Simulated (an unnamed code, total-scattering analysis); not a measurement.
**From S(Q) to neighbour shells**

The sample: aqueous MgCl2 (30 H2O, 2 Mg2+ and 4 Cl-; O 31.2, H 62.5, Mg 2.1, Cl 4.2 atom %) at 330 K, fixed volume (mean pressure 1.0 GPa), ρ₀ = 0.0965 Å⁻³. The data come from ab initio molecular dynamics with the unnamed code (PBE, plane waves, PAW default files, Langevin thermostat, no spin, fixed volume, H with the mass of D). The average runs over 0.79 ps of 96 atoms, so shells between rare elements are rough. Mean temperature 336 K, largest m.s.d. 0.71 Å², energy drift -1 meV an atom (last third less first, no steady trend), Langevin friction 10 ps⁻¹; the first quarter of the run is discarded. Start: last frame of a classical run of this cell at the same density and temperature. So short a stretch relaxes bonds and nearest shells but still remembers its start. It is a liquid that moves slowly on the time of the run as far as so short a run tells.

S(Q) is the Faber–Ziman total, Σ ci cj fi fj (Sij − 1)/⟨f⟩² + 1. Below 4 Å⁻¹ the partials are summed on the cell's own reciprocal vectors (from 0.63 Å⁻¹) and folded with a Gaussian of σ = 0.14 Å⁻¹; above it they are transforms of g(r) out to 6.8 Å, tapered over the last 40 %. The fold lowers sharp peaks, and with so few vectors their positions are good to about 0.1 Å⁻¹. X-rays take neutral-atom form factors, neutrons coherent lengths (O 5.8037, H 6.6681, Mg 5.375, Cl 9.5792 fm). Hydrogen is taken as deuterium. G(r) = 4πrρ₀[g(r) − 1] carries the resolution of a Lorch-windowed transform up to 20 Å⁻¹. The patterns are simulated, not measured. The cell is small: beyond half the box only the part of each shell inside it is counted, and low-Q values rest on few vectors.

X-ray, Q (Å⁻¹) and value: 0.6 -0.84, 0.9 -0.60, 1.2 -0.31, 1.5 -0.19, 1.8 0.99, 2.1 1.17, 2.4 1.47, 2.7 1.58, 3.0 1.19, 3.3 0.95, 3.6 0.65, 3.9 0.74, 4.2 1.08, 4.5 1.32, 4.8 1.17, 5.1 0.84, 5.4 0.67, 5.7 0.76, 6.0 0.97, 6.3 1.13, 6.6 1.13, 6.9 1.07, 7.2 1.05, 7.5 1.05, 7.8 0.99, 8.1 0.94, 8.4 0.94, 8.7 0.97, 9.0 0.97, 9.3 1.00, 9.6 1.05, 9.9 1.08, 10.2 1.05, 10.5 1.01, 10.8 0.97, 11.1 0.94, 11.4 0.94, 11.7 0.96, 12.0 1.00

neutron, Q (Å⁻¹) and value: 0.6 0.14, 0.9 0.17, 1.2 0.36, 1.5 0.68, 1.8 1.46, 2.1 1.67, 2.4 1.60, 2.7 1.06, 3.0 0.85, 3.3 0.80, 3.6 0.82, 3.9 0.91, 4.2 0.91, 4.5 0.84, 4.8 0.78, 5.1 0.80, 5.4 0.85, 5.7 0.89, 6.0 0.93, 6.3 0.98, 6.6 1.02, 6.9 1.05, 7.2 1.08, 7.5 1.09, 7.8 1.11, 8.1 1.13, 8.4 1.15, 8.7 1.14, 9.0 1.11, 9.3 1.07, 9.6 1.02, 9.9 0.97, 10.2 0.92, 10.5 0.88, 10.8 0.86, 11.1 0.86, 11.4 0.88, 11.7 0.91, 12.0 0.95

G(r):

```tsv
r (Å)	X-ray	neutron
0.6	-0.38	-0.77
0.7	-0.35	-0.96
0.8	-0.28	0.10
0.9	-0.23	2.16
1.0	-0.29	2.96
1.1	-0.50	1.43
1.2	-0.78	-0.80
1.3	-1.08	-1.64
1.4	-1.36	-1.06
1.5	-1.58	-0.35
1.6	-1.74	-0.21
1.7	-1.87	-0.58
1.8	-1.77	-1.09
1.9	-1.15	-1.27
2.0	-0.32	-1.05
2.1	-0.08	-0.78
2.2	-0.77	-0.71
2.3	-1.67	-0.78
2.4	-2.00	-0.91
2.5	-1.57	-0.98
2.6	-0.59	-0.83
2.7	0.36	-0.56
2.8	0.85	-0.31
2.9	1.14	-0.09
3.0	1.67	0.17
3.1	2.22	0.47
3.2	2.17	0.68
3.3	1.50	0.78
3.4	0.66	0.80
3.5	-0.03	0.82
3.6	-0.53	0.83
3.7	-0.87	0.79
3.8	-1.00	0.67
3.9	-0.88	0.50
4.0	-0.47	0.33
4.1	0.03	0.16
4.2	0.40	0.02
4.3	0.60	-0.09
4.4	0.73	-0.13
4.5	0.77	-0.11
4.6	0.60	-0.08
4.7	0.29	-0.08
4.8	-0.01	-0.12
4.9	-0.20	-0.16
5.0	-0.20	-0.15
5.1	-0.04	-0.11
5.2	0.12	-0.09
5.3	0.08	-0.15
5.4	-0.17	-0.23
5.5	-0.37	-0.26
5.6	-0.39	-0.24
5.7	-0.29	-0.18
5.8	-0.06	-0.10
5.9	0.31	0.04
6.0	0.73	0.22
```

Q: Assign the low-r maxima. Which coordination numbers can be read off, and what are they?

Each pair enters with the weight ci cj fi fj (2 − δij)/⟨f⟩², taking f = Z for X-rays at Q = 0: H–H 0.02 / 0.41; O–O 0.37 / 0.08; O–H 0.19 / 0.36; O–Cl 0.21 / 0.03; H–Cl 0.05 / 0.08; O–Mg 0.07 / 0.01; Cl–Cl 0.03 / 0.00; H–Mg 0.02 / 0.02 (X-ray / neutron).

| radiation | maximum (Å) | G (Å⁻²) | pairs that make it (share of the curvature of G, each pair at the same resolution) |
| --- | --- | --- | --- |
| X-ray | 2.07 | -0.04 | O–Mg 98 % |
| X-ray | 3.15 | 2.30 | O–Cl 96 % |
| X-ray | 4.47 | 0.77 | O–Cl 46 %, Cl–Cl 35 %, O–Mg 12 % |
| neutron | 0.98 | 3.05 | O–H 100 % |
| neutron | 1.57 | -0.18 | H–H 99 % |
| neutron | 2.19 | -0.70 | H–Cl 42 %, H–H 40 %, O–Mg 17 % |
| neutron | 3.59 | 0.83 | H–H 86 %, H–Cl 11 % |

The first neutron peak is mostly one pair, so its area estimates the neighbours: ∫ r [G + 4πρ₀r] dr from 0.53 to 1.26 Å is 1.16, and times c(H)/weight = 0.625/0.359 gives 2.0 H around each O; the count from the coordinates is 2.00.

From the coordinates:

```
pair  first peak (Å)  g there  first minimum (Å)  g there                  neighbours               kind
 O–H            0.98     29.6               1.26     0.00    2.0 H per O, 1.0 O per H   within molecules
 H–H            1.56      3.4               1.84     0.11                         1.0   within molecules
O–Mg            2.05     13.7               2.62     0.00  0.3 Mg per O, 5.0 O per Mg  between molecules
H–Cl            2.14      2.5               2.86     0.39  0.3 Cl per H, 5.1 H per Cl  between molecules
 O–O            2.76      2.8               3.38     0.89                         4.3  between molecules
O–Cl            3.13      4.0               4.00     0.50  1.1 Cl per O, 8.2 O per Cl  between molecules
```

Distances within molecules give the sharpest pair functions, and with hydrogen they rule the neutron S(Q) at high Q: O–H 0.98 Å and H–H 1.56 Å (first peaks only). Between molecules or ions, shells with a clear end include O–Mg at 2.05 Å (0.3 Mg per O, 5.0 O per Mg). Mg holds 5.0 O and 1.0 Cl in its first shell, 6.0 in all; contact pairs exchange slowly and may come from the start. On the last frame 92 % of the H on O, N or F point at an acceptor of another molecule or at an anion within hydrogen-bond range (2.35 Å to O, N, F; 2.85 Å to Cl, Br, I).

Run time: 69 min on 4 threads of Arm Neoverse V1, shared host (unnamed code, dynamics of 1051 steps, PBE, MgH30Cl2O15, 96 atoms, k-mesh 1×1×1, cutoff 420 eV).

[Logs are printed without paths, hosts, clocks, repeated set-up lines and the standing remarks that a program may print on its own settings, such as how far it seeks lower states.]
